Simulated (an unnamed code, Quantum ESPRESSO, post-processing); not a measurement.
Computed results, one entry a study.

```
3 layers of Pd in Al(100), on the host's sites: ballistic transmission
1.0
     2.85671    0.00000    0.00000
     0.00000    2.85671    0.00000
     0.00000    0.00000   31.88105
Al Pd
13 3
Direct
  0.00000 0.00000 0.00000
  0.50000 0.50000 0.06336
  0.00000 0.00000 0.12672
  0.50000 0.50000 0.19008
  0.00000 0.00000 0.25344
  0.50000 0.50000 0.31680
  0.50000 0.50000 0.55648
  0.00000 0.00000 0.61984
  0.50000 0.50000 0.68320
  0.00000 0.00000 0.74656
  0.50000 0.50000 0.80992
  0.00000 0.00000 0.87328
  0.50000 0.50000 0.93664
  0.00000 0.00000 0.37787
  0.50000 0.50000 0.43664
  0.00000 0.00000 0.49541
# method: plane-wave DFT, PBEsol, GBRV ultrasoft pseudopotentials (and 3 further levels or steps)
# program: Quantum ESPRESSO 7.5, the unnamed code and post-processing
# settings of one run: cutoff 40 Ry, smearing, Marzari-Vanderbilt smearing, smearing width 0.01 Ry, SCF threshold 1.00e-7 Ry, gbrv-pbesol-1.5 potentials, 8×8×1 k-mesh, mpi ranks 2, pools 2, omp threads 1, 3 layers
# notes: Points with over 2.5 times the mean carry 40 % of T, so the mean leans on few points, and the mesh was not tested. The geometry is as built, not relaxed, and the leads are short.
# conductance from T at the Fermi level, a cell (G₀ = 2e²/h): 0.323 G₀
# conductance per area: 307 S/μm²
# lead channels per spin: 1.61
# the same conductance by the unnamed code: 0.365 G₀
```

Measured cost of this study's runs, whether or not they are used above (PBEsol, Al13Pd3, 16 atoms), on shared hosts:

| program | run | k-mesh | cutoff | hardware | runs | wall time |
| --- | --- | --- | --- | --- | --- | --- |
| unnamed code | SCF and transmission | 8×8×1 | 420 eV | 2 threads of Arm Neoverse N1 | 1 | 56 s |

Each time is that of one step. Some steps read the files of earlier runs, which need not all be listed here.

[Logs are printed without paths, hosts, clocks, repeated set-up lines and the standing remarks that a program may print on its own settings, such as how far it seeks lower states.]

[Hosts, paths, dates, database ids (printed as entryN), source tags and the programs' standing remarks are cut or masked in the printed files.]

[Maps of the electrostatic potential energy from the unnamed code leave out the sawtooth potential of an applied field or a dipole correction, so their vacuum need not be flat; planar profiles and work functions include it.]
